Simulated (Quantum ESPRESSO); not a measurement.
# GaP: band edges, effective masses and transport, part 3 of 7

Aim: where do the bands of GaP have their extrema, how heavy are electrons and holes, and what Seebeck coefficient follows?

Quantum ESPRESSO 7.5; DFT PBEsol, scalar-relativistic, plane waves, GBRV ultrasoft pseudopotentials.

So far, gap on the ground-state mesh (eV): step 2 (a first look on a coarse mesh) 1.51; step 3 (relaxation) 1.49. The relaxed cell has a = 5.430 Å (conventional setting).

## Step 4: Ground state

The self-consistent density of the unstrained cell, on which its band runs build.

scf.in

```
&CONTROL
  calculation = 'scf'
  prefix      = 'x'
  outdir      = './tmp'
  pseudo_dir  = './pseudo'
  tprnfor     = .true.
  tstress     = .true.
/
&SYSTEM
  ibrav       = 0
  nat         = 2
  ntyp        = 2
  ecutwfc     = 45.0
  ecutrho     = 270.0
  occupations = 'fixed'
  nbnd        = 14
/
&ELECTRONS
  conv_thr         = 1.0d-12
  mixing_beta      = 0.7
  electron_maxstep = 100
/
ATOMIC_SPECIES
 Ga     69.7230  Ga.upf
 P      30.9738  P.upf
CELL_PARAMETERS angstrom
     0.000000000    2.714873255    2.714873255
     2.714873255    0.000000000    2.714873255
     2.714873255    2.714873255    0.000000000
ATOMIC_POSITIONS crystal
 Ga     0.000000000   0.000000000   0.000000000
 P      0.250000000   0.250000000   0.250000000
K_POINTS automatic
 8 8 8 0 0 0
```

On the command line:

```console
OMP_NUM_THREADS=1 mpirun -n 4 pw.x -nk 4 -in scf.in > scf.out
```

Output:

```text
[banner, memory and clock lines left out]
Program PWSCF v.7.5

     Message from routine setup:
     using ibrav=0 with symmetry is DISCOURAGED, use correct ibrav instead

     G-vector sticks info

     bravais-lattice index     =            0
     lattice parameter (alat)  =       7.2554  a.u.
     unit-cell volume          =     270.0693 (a.u.)^3
     number of atoms/cell      =            2
     number of atomic types    =            2
     number of electrons       =        24.00
     number of Kohn-Sham states=           14
     kinetic-energy cutoff     =      45.0000  Ry
     charge density cutoff     =     270.0000  Ry
     scf convergence threshold =      1.0E-12
     mixing beta               =       0.7000
     number of iterations used =            8  plain     mixing
     Exchange-correlation= SLA  PW   PSX  PSC
                           (   1   4  10   8   0   0   0)

     celldm(1)=   7.255434  celldm(2)=   0.000000  celldm(3)=   0.000000
     celldm(4)=   0.000000  celldm(5)=   0.000000  celldm(6)=   0.000000

     crystal axes: (cart. coord. in units of alat)
               a(1) = (   0.000000   0.707107   0.707107 )
               a(2) = (   0.707107   0.000000   0.707107 )
               a(3) = (   0.707107   0.707107   0.000000 )

     reciprocal axes: (cart. coord. in units 2 pi/alat)
               b(1) = ( -0.707107  0.707107  0.707107 )
               b(2) = (  0.707107 -0.707107  0.707107 )
               b(3) = (  0.707107  0.707107 -0.707107 )

     PseudoPot. # 1 for Ga read from file:
     ./pseudo/Ga.upf
     Pseudo is Ultrasoft + core correction, Zval = 19.0
     Using radial grid of  871 points,  6 beta functions with:
                l(1) =   0
                l(2) =   0
                l(3) =   1
                l(4) =   1
                l(5) =   2
                l(6) =   2
     Q(r) pseudized with  8 coefficients,  rinner =    1.250   1.250   1.250
                                                       1.250   1.250

     PseudoPot. # 2 for P  read from file:
     ./pseudo/P.upf
     Pseudo is Ultrasoft + core correction, Zval =  5.0
     Using radial grid of  903 points,  6 beta functions with:
                l(1) =   0
                l(2) =   0
                l(3) =   1
                l(4) =   1
                l(5) =   2
                l(6) =   2
     Q(r) pseudized with  8 coefficients,  rinner =    1.300   1.300   1.300
                                                       1.300   1.300

     atomic species   valence    mass     pseudopotential
     Ga               19.00    69.72300     Ga( 1.00)
     P                 5.00    30.97380     P ( 1.00)

     24 Sym. Ops. (no inversion) found

   Cartesian axes

     site n.     atom                  positions (alat units)
         1        Ga     tau(   1) = (   0.0000000   0.0000000   0.0000000  )
         2        P      tau(   2) = (   0.3535534   0.3535534   0.3535534  )

     number of k points=    29
                       cart. coord. in units 2pi/alat
        k(    1) = (   0.0000000   0.0000000   0.0000000), wk =   0.0039062
        k(    2) = (   0.0883883   0.0883883  -0.0883883), wk =   0.0312500
        k(    3) = (   0.1767767   0.1767767  -0.1767767), wk =   0.0312500
        k(    4) = (   0.2651650   0.2651650  -0.2651650), wk =   0.0312500
        k(    5) = (  -0.3535534  -0.3535534   0.3535534), wk =   0.0156250
        k(    6) = (   0.1767767   0.0000000   0.0000000), wk =   0.0234375
        k(    7) = (   0.2651650   0.0883883  -0.0883883), wk =   0.0937500
        k(    8) = (   0.3535534   0.1767767  -0.1767767), wk =   0.0937500
        k(    9) = (  -0.2651650  -0.4419417   0.4419417), wk =   0.0937500
        k(   10) = (  -0.1767767  -0.3535534   0.3535534), wk =   0.0937500
        k(   11) = (  -0.0883883  -0.2651650   0.2651650), wk =   0.0937500
        k(   12) = (   0.0000000  -0.1767767   0.1767767), wk =   0.0468750
        k(   13) = (   0.3535534   0.0000000   0.0000000), wk =   0.0234375
        k(   14) = (   0.4419417   0.0883883  -0.0883883), wk =   0.0937500
        k(   15) = (  -0.1767767  -0.5303301   0.5303301), wk =   0.0937500
        k(   16) = (  -0.0883883  -0.4419417   0.4419417), wk =   0.0937500
[...]
k(   22) = (   0.3535534   0.1767767   0.0000000), wk =   0.0937500
        k(   23) = (  -0.2651650  -0.4419417   0.6187184), wk =   0.1875000
        k(   24) = (  -0.1767767  -0.3535534   0.5303301), wk =   0.0937500
        k(   25) = (  -0.1767767  -0.5303301   0.7071068), wk =   0.0937500
        k(   26) = (  -0.0883883  -0.4419417   0.6187184), wk =   0.1875000
        k(   27) = (   0.0000000  -0.3535534   0.5303301), wk =   0.0937500
        k(   28) = (  -0.7071068   0.1767767  -0.0000000), wk =   0.0468750
        k(   29) = (  -0.7071068   0.3535534   0.0000000), wk =   0.0234375

     Dense  grid:    20179 G-vectors     FFT dimensions: (  40,  40,  40)

     Smooth grid:    11017 G-vectors     FFT dimensions: (  32,  32,  32)

     Initial potential from superposition of free atoms

     starting charge      22.9998, renormalised to      24.0000
     Starting wfcs are   16 randomized atomic wfcs

     per-process dynamical memory:    33.3 Mb

     Self-consistent Calculation

     iteration #  1     ecut=    45.00 Ry     beta= 0.70
     Davidson diagonalization with overlap
     ethr =  1.00E-02,  avg # of iterations =  3.1

     total energy              =    -425.71496284 Ry
     estimated scf accuracy    <       7.23546950 Ry

     iteration #  2     ecut=    45.00 Ry     beta= 0.70
     Davidson diagonalization with overlap
     ethr =  1.00E-02,  avg # of iterations =  3.1

     total energy              =    -429.77709935 Ry
     estimated scf accuracy    <       7.28322624 Ry

     iteration #  3     ecut=    45.00 Ry     beta= 0.70
     Davidson diagonalization with overlap
     ethr =  1.00E-02,  avg # of iterations =  2.3

     total energy              =    -430.54791355 Ry
     estimated scf accuracy    <       0.51352212 Ry

     iteration #  4     ecut=    45.00 Ry     beta= 0.70
     Davidson diagonalization with overlap
     ethr =  2.14E-03,  avg # of iterations =  1.4

     total energy              =    -430.50458828 Ry
     estimated scf accuracy    <       0.14285795 Ry

     iteration #  5     ecut=    45.00 Ry     beta= 0.70
     Davidson diagonalization with overlap
     ethr =  5.95E-04,  avg # of iterations =  2.0

     total energy              =    -430.52928567 Ry
     estimated scf accuracy    <       0.00346832 Ry

     iteration #  6     ecut=    45.00 Ry     beta= 0.70
     Davidson diagonalization with overlap
[...]
estimated scf accuracy    <       0.00000001 Ry

     iteration # 13     ecut=    45.00 Ry     beta= 0.70
     Davidson diagonalization with overlap
     ethr =  4.49E-11,  avg # of iterations =  1.9

     total energy              =    -430.53102261 Ry
     estimated scf accuracy    <          7.7E-09 Ry

     iteration # 14     ecut=    45.00 Ry     beta= 0.70
     Davidson diagonalization with overlap
     ethr =  3.23E-11,  avg # of iterations =  2.0

     total energy              =    -430.53102261 Ry
     estimated scf accuracy    <          3.9E-10 Ry

     iteration # 15     ecut=    45.00 Ry     beta= 0.70
     Davidson diagonalization with overlap
     ethr =  1.61E-12,  avg # of iterations =  4.6

     total energy              =    -430.53102261 Ry
     estimated scf accuracy    <          2.8E-10 Ry

     iteration # 16     ecut=    45.00 Ry     beta= 0.70
     Davidson diagonalization with overlap
     ethr =  1.16E-12,  avg # of iterations =  1.3

     total energy              =    -430.53102261 Ry
     estimated scf accuracy    <          7.8E-11 Ry

     iteration # 17     ecut=    45.00 Ry     beta= 0.70
     Davidson diagonalization with overlap
     ethr =  3.27E-13,  avg # of iterations =  1.9

     total energy              =    -430.53102261 Ry
     estimated scf accuracy    <          2.5E-11 Ry

     iteration # 18     ecut=    45.00 Ry     beta= 0.70
     Davidson diagonalization with overlap
     ethr =  1.03E-13,  avg # of iterations =  3.2

     total energy              =    -430.53102261 Ry
     estimated scf accuracy    <          2.4E-12 Ry

     iteration # 19     ecut=    45.00 Ry     beta= 0.70
     Davidson diagonalization with overlap
     ethr =  1.00E-13,  avg # of iterations =  1.4

     End of self-consistent calculation

          k = 0.0000 0.0000 0.0000 (  1411 PWs)   bands (ev):

   -86.0833 -86.0833 -86.0833  -6.7303  -6.7303  -6.7303  -6.6251  -6.6251
    -4.8225   7.7888   7.7888   7.7888   9.6233  11.6085

          k = 0.0884 0.0884-0.0884 (  1387 PWs)   bands (ev):

   -86.0830 -86.0830 -86.0829  -6.7455  -6.7254  -6.7254  -6.6251  -6.6251
    -4.6150   6.1347   7.5514   7.5514  10.2277  11.9663

          k = 0.1768 0.1768-0.1768 (  1375 PWs)   bands (ev):

   -86.0829 -86.0829 -86.0825  -6.7782  -6.7147  -6.7147  -6.6238  -6.6238
    -4.0270   3.8516   7.1078   7.1078   9.8996  12.4746

          k = 0.2652 0.2652-0.2652 (  1377 PWs)   bands (ev):

   -86.0828 -86.0828 -86.0827  -6.8073  -6.7067  -6.7067  -6.6198  -6.6198
    -3.2026   1.9214   6.7665   6.7665   9.5360  12.5059

          k =-0.3536-0.3536 0.3536 (  1380 PWs)   bands (ev):

   -86.0829 -86.0829 -86.0826  -6.8186  -6.7042  -6.7042  -6.6173  -6.6173
    -2.6908   1.0301   6.6440   6.6440   9.4055  12.4282

          k = 0.1768 0.0000 0.0000 (  1387 PWs)   bands (ev):

   -86.0830 -86.0830 -86.0829  -6.7548  -6.7207  -6.7207  -6.6295  -6.6217
    -4.5463   6.2283   7.1186   7.1186  10.7417  11.2284

          k = 0.2652 0.0884-0.0884 (  1370 PWs)   bands (ev):

   -86.0828 -86.0828 -86.0825  -6.7804  -6.7117  -6.7095  -6.6329  -6.6185
    -4.0844   4.4686   6.6202   6.6526  10.6748  11.6580

          k = 0.3536 0.1768-0.1768 (  1382 PWs)   bands (ev):

   -86.0829 -86.0829 -86.0828  -6.8058  -6.7047  -6.7002  -6.6311  -6.6156
    -3.3210   2.5239   6.0647   6.3261  10.4697  12.1466

          k =-0.2652-0.4419 0.4419 (  1383 PWs)   bands (ev):

   -86.0829 -86.0828 -86.0828  -6.8196  -6.7017  -6.6971  -6.6247  -6.6160
    -2.6118   1.2345   5.6224   6.3219  10.3254  12.1771

          k =-0.1768-0.3536 0.3536 (  1378 PWs)   bands (ev):

   -86.0828 -86.0828 -86.0828  -6.8154  -6.7022  -6.6997  -6.6217  -6.6202
    -2.7971   1.5429   5.4631   6.5987  10.4033  12.3628

          k =-0.0884-0.2652 0.2652 (  1374 PWs)   bands (ev):

   -86.0828 -86.0828 -86.0827  -6.7947  -6.7082  -6.7064  -6.6276  -6.6203
    -3.6001   3.1394   5.6644   7.0686  10.6773  12.6230

          k = 0.0000-0.1768 0.1768 (  1375 PWs)   bands (ev):

   -86.0830 -86.0828 -86.0826  -6.7665  -6.7196  -6.7153  -6.6282  -6.6222
    -4.2802   4.9836   6.3925   7.5133  10.8088  12.0136

          k = 0.3536 0.0000 0.0000 (  1355 PWs)   bands (ev):

   -86.0826 -86.0826 -86.0824  -6.8025  -6.6966  -6.6966  -6.6426  -6.6136
    -3.7606   4.0843   6.0588   6.0588   9.8563  11.4344

          k = 0.4419 0.0884-0.0884 (  1375 PWs)   bands (ev):

   -86.0828 -86.0828 -86.0827  -6.8219  -6.6882  -6.6852  -6.6465  -6.6102
    -3.1108   2.7770   5.3141   5.7195   9.9976  11.3540

          k =-0.1768-0.5303 0.5303 (  1374 PWs)   bands (ev):

   -86.0828 -86.0827 -86.0827  -6.8297  -6.6894  -6.6809  -6.6412  -6.6118
    -2.3650   1.5692   4.4628   5.7045  10.1381  12.6685

          k =-0.0884-0.4419 0.4419 (  1371 PWs)   bands (ev):

   -86.0828 -86.0827 -86.0826  -6.8253  -6.6945  -6.6840  -6.6316  -6.6194
    -2.2287   1.3937   4.0132   6.0142  10.4181  13.4035

          k = 0.0000-0.3536 0.3536 (  1368 PWs)   bands (ev):

[...]
k = 0.5303-0.0000 0.0000 (  1363 PWs)   bands (ev):

[...]
k =-0.0884-0.6187 0.6187 (  1368 PWs)   bands (ev):

[...]
k = 0.0000-0.5303 0.5303 (  1360 PWs)   bands (ev):

[...]
k =-0.7071 0.0000 0.0000 (  1362 PWs)   bands (ev):

[...]
k = 0.3536 0.1768 0.0000 (  1371 PWs)   bands (ev):

   -86.0829 -86.0828 -86.0825  -6.8025  -6.7022  -6.6979  -6.6369  -6.6155
[...]
k =-0.2652-0.4419 0.6187 (  1379 PWs)   bands (ev):

   -86.0829 -86.0828 -86.0827  -6.8187  -6.6983  -6.6882  -6.6347  -6.6157
[...]
k =-0.1768-0.3536 0.5303 (  1382 PWs)   bands (ev):

   -86.0830 -86.0828 -86.0827  -6.8247  -6.6978  -6.6849  -6.6308  -6.6175
[...]
k =-0.1768-0.5303 0.7071 (  1377 PWs)   bands (ev):

   -86.0829 -86.0827 -86.0827  -6.8341  -6.6837  -6.6745  -6.6485  -6.6094
    -2.4484   1.8945   4.6374   5.2260  10.5169  11.1676

          k =-0.0884-0.4419 0.6187 (  1380 PWs)   bands (ev):

   -86.0829 -86.0828 -86.0827  -6.8346  -6.6883  -6.6710  -6.6428  -6.6139
    -1.8969   1.2709   3.9641   5.0350  10.9216  12.6133

          k = 0.0000-0.3536 0.5303 (  1375 PWs)   bands (ev):

   -86.0829 -86.0827 -86.0826  -6.8281  -6.6941  -6.6757  -6.6366  -6.6182
    -2.0889   1.4801   3.8066   5.4019  11.3355  13.2204

          k =-0.7071 0.1768-0.0000 (  1370 PWs)   bands (ev):

   -86.0827 -86.0827 -86.0826  -6.8459  -6.6746  -6.6666  -6.6518  -6.6077
    -1.7143   1.0284   4.5367   4.6066  10.4274  10.6451

          k =-0.7071 0.3536 0.0000 (  1384 PWs)   bands (ev):

   -86.0830 -86.0828 -86.0828  -6.8349  -6.6898  -6.6673  -6.6416  -6.6160
    -1.6632   1.1435   4.1094   4.2594  12.3886  12.6612

     highest occupied, lowest unoccupied level (ev):     7.7888    9.2826

!    total energy              =    -430.53102261 Ry
     estimated scf accuracy    <          6.0E-13 Ry

     The total energy is the sum of the following terms:
     one-electron contribution =    -395.23904461 Ry
     hartree contribution      =     205.94948185 Ry
     xc contribution           =     -53.91327974 Ry
     ewald contribution        =    -187.32818011 Ry

     convergence has been achieved in  19 iterations

     Forces acting on atoms (cartesian axes, Ry/au):

     atom    1 type  1   force =     0.00000000   -0.00000000   -0.00000000
     atom    2 type  2   force =    -0.00000000    0.00000000    0.00000000

     Total force =     0.000000     Total SCF correction =     0.000000

     Computing stress (Cartesian axis) and pressure

          total   stress  (Ry/bohr**3)                   (kbar)     P=       -0.21
  -0.00000141  -0.00000000   0.00000000           -0.21       -0.00        0.00
   0.00000000  -0.00000141   0.00000000            0.00       -0.21        0.00
   0.00000000   0.00000000  -0.00000141            0.00        0.00       -0.21

     XML data file, charge density, pseudopotentials, collected wavefunctions
```

Elapsed: 6.5 s, on 4 MPI ranks of Arm Neoverse V1, shared host; peak memory 0.08 GiB.

Numbers from this step:

* pressure: -0.021 GPa

At this level the gap is 1.49 eV on the k-mesh of the self-consistent run, which can miss the band edges.

(Part 3 of 7 ends here.)

[Launcher and loader lines and one remark on files are left out of these logs.]

[Logs are printed without paths, hosts, clocks, repeated set-up lines and the standing remarks that a program may print on its own settings, such as how far it seeks lower states.]

[Hosts, paths, dates, database ids (printed as entryN), source tags and the programs' standing remarks are cut or masked in the printed files.]
